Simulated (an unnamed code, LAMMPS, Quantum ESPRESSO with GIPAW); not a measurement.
# Si5Al6H4O21: from melt to NMR spectrum, part 2 of 3

LAMMPS, the unnamed code and Quantum ESPRESSO with GIPAW; PBE.

So far. Step 1 (Making the glass): After the quench: 2 Li and 2 Na replaced by H on a nearby oxygen, under-bonded ones first and one H each.

### Step 2. Relaxing the model (continued)

Level of this step: DFT, PBE-D3(BJ), plane waves, PAW, scalar-relativistic, relaxation; PAW set soft_1 (unnamed code).

Relaxation path (22 of 48):

```
step  energy less that of the first step (eV)  largest force component (eV/Å)  pressure (GPa)  volume (Å³)
   1                                   0.0000                          5.5159            9.26       445.26
   3                                  -5.0436                          1.3330            0.20       456.36
   5                                  -5.7192                          0.8305           -0.38       448.85
   8                                  -5.8639                          0.2568           -0.04       448.15
  10                                  -5.8802                          0.1351           -0.04       447.41
  12                                  -5.9120                          0.1556           -0.02       444.98
  14                                  -5.9201                          0.1475            0.03       444.72
  17                                  -5.9257                          0.2915           -0.06       444.41
  19                                  -5.9295                          0.0562            0.00       443.96
 21*                                  -5.9888                          0.0199            0.18       443.85
  23                                  -6.0047                          0.1869           -0.14       442.52
  26                                  -6.0645                          0.6170           -0.04       431.24
  28                                  -6.1507                          0.4177            0.18       431.64
  30                                  -6.1901                          0.1431           -0.07       433.43
  32                                  -6.2040                          0.3019            0.02       433.22
  35                                  -6.2253                          0.1869           -0.01       435.69
  37                                  -6.2349                          0.1514            0.01       436.17
  39                                  -6.1486                          0.5654            0.24       434.72
  41                                  -6.2404                          0.1254           -0.05       437.03
  44                                  -6.2425                          0.0205           -0.01       438.08
  46                                  -6.2429                          0.1277            0.08       437.93
 48*                                  -6.2573                          0.0299            0.03       438.13
```

Relaxation steps marked * repeat the geometry before them on a plane-wave basis chosen anew for their cell, so energy and pressure can jump there. Other such steps can lie between the rows shown. Relaxation steps 15, 26, 38, 39, 46 were tried and not accepted.

```
     cell as run  before  after  change
           a (Å)   7.636  7.640  +0.0 %
           b (Å)   7.636  7.664  +0.4 %
           c (Å)   7.636  7.615  -0.3 %
           α (°)   90.00  91.97  +2.2 %
           β (°)   90.00  83.16  -7.6 %
           γ (°)   90.00  98.18  +9.1 %
volume (Å³/atom)   12.37  12.17  -1.6 %
```

The atoms that moved most (Å, as changes of fractional coordinates times the final cell):

```
atom      dx      dy      dz  length
 H12  -0.929  -0.114  -0.301   0.983
 O30   0.592  -0.506  -0.033   0.779
 O20   0.395  -0.131  -0.544   0.685
 O22  -0.121   0.429  -0.482   0.656
 H15  -0.166   0.625  -0.039   0.648
 O16   0.468   0.357   0.110   0.599
 H14   0.055  -0.259  -0.537   0.599
 Al9   0.494  -0.090  -0.290   0.580
```

The relaxed structure:

```
Si Al H O
1.0
     7.60716   -0.54272    0.45171
    -0.54272    7.64379   -0.11527
     0.45171   -0.11527    7.60080
Si Al H O
5 6 4 21
Direct
  0.65894 0.11974 0.48005
  0.22370 0.94882 0.71731
  0.40674 0.42843 0.05978
  0.11951 0.82657 0.35711
  0.37266 0.38694 0.44658
  0.55566 0.75313 0.60761
  0.52577 0.75717 0.23941
  0.11918 0.32582 0.81544
  0.88227 0.03375 0.12536
  0.91412 0.64387 0.68089
  0.75375 0.26470 0.84971
  0.41974 0.19187 0.88178
  0.10497 0.73565 0.91378
  0.68395 0.84248 0.95964
  0.89670 0.30216 0.32671
  0.01426 0.91069 0.21570
  0.39283 0.85253 0.72838
  0.31415 0.34031 0.24833
  0.20648 0.37599 0.59310
  0.92285 0.18702 0.95694
  0.50633 0.24189 0.47825
  0.81982 0.19027 0.31217
  0.61609 0.91036 0.42045
  0.05741 0.79689 0.82229
  0.24217 0.13175 0.82754
  0.25153 0.46930 0.94927
  0.52261 0.27357 0.94075
  0.56584 0.57933 0.09407
  0.73455 0.12744 0.66511
  0.67694 0.90691 0.07625
  0.71301 0.71751 0.73536
  0.91610 0.44512 0.78615
  0.30543 0.78878 0.25154
  0.15742 0.97000 0.52529
  0.99802 0.65719 0.45716
  0.49363 0.58775 0.44651
```

### Step 3. Electric field gradients

Quadrupolar couplings follow from the ground-state density, with its shape near the nuclei restored by PAW, so they come from a single point.

This step: DFT, PBE, plane waves, PAW, scalar-relativistic, field gradients; PAW set soft_1, on the relaxed atoms.

input.yaml reads:

```yaml
crystal:
  lattice:
    - [7.60716066, -0.54271939, 0.45171475]
    - [-0.54271939, 7.64379493, -0.11527143]
    - [0.45171475, -0.11527143, 7.60080152]
  atoms:
    - { symbol: Si, position: [0.65893586, 0.11974325, 0.48004662] }
    - { symbol: Si, position: [0.22370372, 0.94881622, 0.71731105] }
[... 28 atom lines left out ...]
    - { symbol: O, position: [0.7130088, 0.71751153, 0.73536495] }
    - { symbol: O, position: [0.9160993, 0.44511961, 0.7861522] }
    - { symbol: O, position: [0.30542909, 0.78877576, 0.25153697] }
    - { symbol: O, position: [0.15741726, 0.96999745, 0.52528508] }
    - { symbol: O, position: [-0.00197547, 0.65719115, 0.45715575] }
    - { symbol: O, position: [0.49362798, 0.58775166, 0.44651399] }
  symmetry: { detect: false }
kpoints:
  mp_grid: { grid: [2, 2, 2] }
scf:
  occupations: { method: fixed }
hamiltonian:
  xc: pbe
  pseudopotentials: { kind: paw, frozen_core: stored, paw: { folder: soft_1 } }
output:
  forces: true
  stress: true
  efg:
    quadrupole_moments_barn: { Al: 0.1466, H: 0.00285783, O: -0.02558 }
  write_density: true
  write_potential: true
  elf: true
  volumetric_format: npy
```

Launch:

```
$ dft run input.yaml --threads 8 --pin off --max-ram 14336MiB --backend cpu --events-out ev --progress --plain --runs-dir out
```

Numbers of over 12 decimals in the logs are rounded to 6 here.

What it wrote:

```text
[... set-up, SCF cycles and energies left out ...]
--- PAW observables at the nuclei: V_zz in 10²¹ V/m², potentials from the cell's mean, atoms counted from 1 ---
  atom   1  Si V_zz =    +3.481779   η = 0.4538   by run symmetry: not_imposed
            electrostatic potential = -1353.761155 V   contact ρ = none
  atom   2  Si V_zz =    +4.205340   η = 0.2960   by run symmetry: not_imposed
            electrostatic potential = -1354.647015 V   contact ρ = none
  atom   3  Si V_zz =    -4.569325   η = 0.9378   by run symmetry: not_imposed
            electrostatic potential = -1354.846223 V   contact ρ = none
  atom   4  Si V_zz =    +2.881261   η = 0.5399   by run symmetry: not_imposed
            electrostatic potential = -1355.051815 V   contact ρ = none
  atom   5  Si V_zz =    -3.506743   η = 0.3388   by run symmetry: not_imposed
            electrostatic potential = -1354.466006 V   contact ρ = none
  atom   6  Al V_zz =    +4.271063   η = 0.6666   by run symmetry: not_imposed   C_q = +15.1399 MHz
            electrostatic potential = -1226.004138 V   contact ρ = none
  atom   7  Al V_zz =    +2.968555   η = 0.9087   by run symmetry: not_imposed   C_q = +10.5229 MHz
            electrostatic potential = -1225.211772 V   contact ρ = none
  atom   8  Al V_zz =    -1.034105   η = 0.6577   by run symmetry: not_imposed   C_q = -3.6657 MHz
            electrostatic potential = -1225.395073 V   contact ρ = none
  atom   9  Al V_zz =    -4.925344   η = 0.7559   by run symmetry: not_imposed   C_q = -17.4592 MHz
            electrostatic potential = -1225.120439 V   contact ρ = none
  atom  10  Al V_zz =    +3.946438   η = 0.1398   by run symmetry: not_imposed   C_q = +13.9892 MHz
            electrostatic potential = -1226.102282 V   contact ρ = none
  atom  11  Al V_zz =    -2.157078   η = 0.2800   by run symmetry: not_imposed   C_q = -7.6464 MHz
            electrostatic potential = -1225.097042 V   contact ρ = none
  atom  12  H  V_zz =    +1.438637   η = 0.2456   by run symmetry: not_imposed   C_q = +0.0994 MHz
            electrostatic potential = -35.440480 V   contact ρ = none
  atom  13  H  V_zz =    +3.669691   η = 0.0922   by run symmetry: not_imposed   C_q = +0.2536 MHz
            electrostatic potential = -35.240576 V   contact ρ = none
  atom  14  H  V_zz =    +2.986087   η = 0.0864   by run symmetry: not_imposed   C_q = +0.2063 MHz
            electrostatic potential = -36.206650 V   contact ρ = none
  atom  15  H  V_zz =    +3.860045   η = 0.1057   by run symmetry: not_imposed   C_q = +0.2667 MHz
            electrostatic potential = -34.566836 V   contact ρ = none
  atom  16  O  V_zz =    +8.382740   η = 0.1199   by run symmetry: not_imposed   C_q = -5.1849 MHz
            electrostatic potential = -619.514157 V   contact ρ = none
  atom  17  O  V_zz =    +6.657626   η = 0.1935   by run symmetry: not_imposed   C_q = -4.1179 MHz
            electrostatic potential = -619.468948 V   contact ρ = none
  atom  18  O  V_zz =    +8.516434   η = 0.4243   by run symmetry: not_imposed   C_q = -5.2676 MHz
            electrostatic potential = -618.973770 V   contact ρ = none
  atom  19  O  V_zz =    +7.818909   η = 0.1719   by run symmetry: not_imposed   C_q = -4.8362 MHz
            electrostatic potential = -619.982670 V   contact ρ = none
  atom  20  O  V_zz =    -5.274362   η = 0.2086   by run symmetry: not_imposed   C_q = +3.2623 MHz
            electrostatic potential = -618.978044 V   contact ρ = none
  atom  21  O  V_zz =   +10.654887   η = 0.1044   by run symmetry: not_imposed   C_q = -6.5903 MHz
            electrostatic potential = -618.424411 V   contact ρ = none
  atom  22  O  V_zz =   -13.131261   η = 0.9284   by run symmetry: not_imposed   C_q = +8.1220 MHz
            electrostatic potential = -616.635398 V   contact ρ = none
  atom  23  O  V_zz =    +7.099559   η = 0.8076   by run symmetry: not_imposed   C_q = -4.3912 MHz
            electrostatic potential = -618.010174 V   contact ρ = none
  atom  24  O  V_zz =   +11.327511   η = 0.8928   by run symmetry: not_imposed   C_q = -7.0063 MHz
            electrostatic potential = -617.223154 V   contact ρ = none
  atom  25  O  V_zz =    -6.295976   η = 0.8019   by run symmetry: not_imposed   C_q = +3.8942 MHz
[...]
atom  26  O  V_zz =    +7.012573   η = 0.4778   by run symmetry: not_imposed   C_q = -4.3374 MHz
[...]
atom  27  O  V_zz =   -10.116306   η = 0.2065   by run symmetry: not_imposed   C_q = +6.2572 MHz
[...]
atom  28  O  V_zz =    +5.834201   η = 0.8099   by run symmetry: not_imposed   C_q = -3.6086 MHz
[...]
atom  29  O  V_zz =    +6.901430   η = 0.2062   by run symmetry: not_imposed   C_q = -4.2687 MHz
            electrostatic potential = -619.071585 V   contact ρ = none
  atom  30  O  V_zz =   +10.154905   η = 0.8216   by run symmetry: not_imposed   C_q = -6.2810 MHz
            electrostatic potential = -618.229448 V   contact ρ = none
  atom  31  O  V_zz =    -3.070116   η = 0.7980   by run symmetry: not_imposed   C_q = +1.8989 MHz
            electrostatic potential = -620.132344 V   contact ρ = none
  atom  32  O  V_zz =    -5.068970   η = 0.0354   by run symmetry: not_imposed   C_q = +3.1353 MHz
            electrostatic potential = -619.255016 V   contact ρ = none
  atom  33  O  V_zz =    +7.908050   η = 0.1125   by run symmetry: not_imposed   C_q = -4.8913 MHz
            electrostatic potential = -619.959518 V   contact ρ = none
  atom  34  O  V_zz =    +8.959608   η = 0.2685   by run symmetry: not_imposed   C_q = -5.5417 MHz
            electrostatic potential = -618.944535 V   contact ρ = none
  atom  35  O  V_zz =    +6.895926   η = 0.4140   by run symmetry: not_imposed   C_q = -4.2653 MHz
            electrostatic potential = -619.703729 V   contact ρ = none
  atom  36  O  V_zz =    +7.036501   η = 0.9043   by run symmetry: not_imposed   C_q = -4.3522 MHz
            electrostatic potential = -618.637914 V   contact ρ = none
--- Band table (eV; the first three rows and the last of 8) ---
[...]
```

Run time: 7.3 s. Hardware: 8 threads of Arm Neoverse V1, shared host; peak memory 2 GiB.

The largest coupling is 17.5 MHz, on Al9 (Al[4]).

### Step 4. Ground state in pw.x

gipaw.x reads the ground state of pw.x, so the SCF is repeated there with files that carry the core reconstruction and a tight threshold.

A patched development version of Quantum ESPRESSO. The PAW files were made with ld1.x from the pslibrary 1.0.0 recipes, with GIPAW reconstruction switched on.

scf.in reads:

```
&control
  calculation = 'scf'
  prefix = 'x'
  outdir = './tmp/'
  pseudo_dir = './'
/
&system
  ibrav = 0
  nat = 36
  ntyp = 4
  ecutwfc = 50
  ecutrho = 330
  nbnd = 84
  nosym = .true.
/
&electrons
  conv_thr = 1.0d-09
  mixing_beta = 0.7
  electron_maxstep = 100
/
ATOMIC_SPECIES
  Si 28.085 Si.pbe-n-kjpaw_psl.1.0.0-gipaw.UPF
  Al 26.982 Al.pbe-n-kjpaw_psl.1.0.0-gipaw.UPF
  H 1.008 H.pbe-kjpaw_psl.1.0.0-gipaw.UPF
  O 15.999 O.pbe-n-kjpaw_psl.1.0.0-gipaw.UPF
CELL_PARAMETERS angstrom
  7.60716066 -0.54271939 0.45171475
  -0.54271939 7.64379493 -0.11527143
  0.45171475 -0.11527143 7.60080152
ATOMIC_POSITIONS crystal
  Si 0.65893586 0.11974325 0.48004662
  Si 0.22370372 0.94881622 0.71731105
  Si 0.40673917 0.42842697 0.05977603
  Si 0.11951473 0.82657251 0.35710644
  Si 0.37266058 0.38694456 0.44657584
  Al 0.55566371 0.75312963 0.60760953
  Al 0.52577210 0.75716833 0.23940548
  Al 0.11918438 0.32581946 0.81543951
  Al 0.88227257 0.03374847 0.12536257
  Al 0.91412360 0.64386538 0.68088907
  Al 0.75375098 0.26469593 0.84971279
  H 0.41973594 0.19186746 0.88177901
  H 0.10496752 0.73564957 0.91377646
  H 0.68394870 0.84248051 -0.04036412
  H 0.89670230 0.30215836 0.32670707
  O 1.01426382 0.91069235 0.21570401
  O 0.39283231 0.85253030 0.72837656
  O 0.31414541 0.34031132 0.24832680
  O 0.20647635 0.37599490 0.59309563
  O 0.92285348 0.18702141 -0.04305750
  O 0.50632963 0.24189499 0.47825439
  O 0.81982147 0.19026510 0.31217424
  O 0.61608989 0.91035658 0.42044789
  O 0.05740548 0.79689456 0.82228941
  O 0.24217027 0.13174840 0.82754122
  O 0.25152668 0.46929599 0.94926964
  O 0.52261331 0.27356893 0.94075259
  O 0.56583717 0.57933249 0.09407472
  O 0.73454828 0.12744091 0.66510503
  O 0.67694066 0.90691101 0.07624710
  O 0.71300880 0.71751153 0.73536495
  O 0.91609930 0.44511961 0.78615220
  O 0.30542909 0.78877576 0.25153697
  O 0.15741726 0.96999745 0.52528508
  O -0.00197547 0.65719115 0.45715575
  O 0.49362798 0.58775166 0.44651399
K_POINTS automatic
  2 2 2 1 1 1
```

Launch:

```
$ mpirun -np 8 pw.x -nk 2 -in scf.in > scf.out
```

What it wrote:

```text
bravais-lattice index     =            0
     lattice parameter (alat)  =      14.4372  a.u.
     unit-cell volume          =    2956.6151 (a.u.)^3
     number of atoms/cell      =           36
     number of atomic types    =            4
     number of electrons       =       168.00
     number of Kohn-Sham states=           84
     kinetic-energy cutoff     =      50.0000  Ry
     charge density cutoff     =     330.0000  Ry
     scf convergence threshold =      1.0E-09
     mixing beta               =       0.7000
     number of iterations used =            8  plain     mixing
     Exchange-correlation= SLA-PW-PBX-PBC
                           (   1   4   3   4   0   0   0)
[...]
Si                4.00    28.08500     Si( 1.00)
     Al                3.00    26.98200     Al( 1.00)
     H                 1.00     1.00800     H ( 1.00)
     O                 6.00    15.99900     O ( 1.00)

     No symmetry found
[...]
number of k points=     4
[...]
Dense  grid:   299259 G-vectors     FFT dimensions: (  90,  90,  90)

     Smooth grid:   141277 G-vectors     FFT dimensions: (  72,  72,  72)

     Check: negative core charge=   -0.000003

     Initial potential from superposition of free atoms

     starting charge     167.9834, renormalised to     168.0000
     Starting wfcs are  132 randomized atomic wfcs

     Self-consistent Calculation

     iteration #  1     ecut=    50.00 Ry     beta= 0.70
     Davidson diagonalization with overlap
     ethr =  1.00E-02,  avg # of iterations =  2.0

     total energy              =   -1346.96230506 Ry
     estimated scf accuracy    <      10.55144312 Ry

     iteration #  2     ecut=    50.00 Ry     beta= 0.70
     Davidson diagonalization with overlap
     ethr =  6.28E-03,  avg # of iterations =  7.0

     total energy              =   -1353.06964889 Ry
     estimated scf accuracy    <       3.35166253 Ry

     iteration #  3     ecut=    50.00 Ry     beta= 0.70
     Davidson diagonalization with overlap
     ethr =  2.00E-03,  avg # of iterations =  4.0

     total energy              =   -1353.13626500 Ry
     estimated scf accuracy    <       1.10959830 Ry

     iteration #  4     ecut=    50.00 Ry     beta= 0.70
     Davidson diagonalization with overlap
     ethr =  6.60E-04,  avg # of iterations =  5.5

     total energy              =   -1353.70620139 Ry
     estimated scf accuracy    <       0.05821089 Ry

     iteration #  5     ecut=    50.00 Ry     beta= 0.70
     Davidson diagonalization with overlap
     ethr =  3.46E-05,  avg # of iterations = 10.2

     total energy              =   -1353.76735631 Ry
     estimated scf accuracy    <       0.18919095 Ry

     iteration #  6     ecut=    50.00 Ry     beta= 0.70
     Davidson diagonalization with overlap
     ethr =  3.46E-05,  avg # of iterations =  5.5

     total energy              =   -1353.77711753 Ry
     estimated scf accuracy    <       0.02158596 Ry

[...]
total energy              =   -1353.79405526 Ry
[...]
iteration # 24     ecut=    50.00 Ry     beta= 0.70
     Davidson diagonalization with overlap
     ethr =  8.17E-12,  avg # of iterations =  2.0

     total energy              =   -1353.79405526 Ry
     estimated scf accuracy    <          3.8E-09 Ry

     iteration # 25     ecut=    50.00 Ry     beta= 0.70
     Davidson diagonalization with overlap
     ethr =  2.27E-12,  avg # of iterations =  6.0

     total energy              =   -1353.79405526 Ry
     estimated scf accuracy    <          1.9E-09 Ry

     iteration # 26     ecut=    50.00 Ry     beta= 0.70
     Davidson diagonalization with overlap
     ethr =  1.12E-12,  avg # of iterations =  2.0

     End of self-consistent calculation
     [one-electron energies left out]

!    total energy              =   -1353.79405526 Ry
     total all-electron energy =     -8983.164654 Ry
     estimated scf accuracy    <          6.7E-10 Ry

     The total energy is the sum of the following terms:
     one-electron contribution =    -407.19891437 Ry
     hartree contribution      =     297.19883504 Ry
     xc contribution           =    -209.57047497 Ry
     ewald contribution        =    -447.19113556 Ry
     one-center paw contrib.   =    -587.03236540 Ry

     convergence has been achieved in  26 iterations
[...]
JOB DONE.
```

Hardware: 8 MPI ranks.

[end of part 2 of 3]

[Banner, clock, file and message-heading lines were taken out of the pw.x and gipaw.x logs.]

[Logs are printed without paths, hosts, clocks, repeated set-up lines and the standing remarks that a program may print on its own settings, such as how far it seeks lower states.]

[Hosts, paths, dates, database ids (printed as entryN), source tags and the programs' standing remarks are cut or masked in the printed files.]

[Where a shifted k mesh is named, it is that of the shielding runs; field gradients and relaxations by the unnamed code can have run on the unshifted mesh.]

[This study's Quantum ESPRESSO runs used a patched development version (8.0dev).]
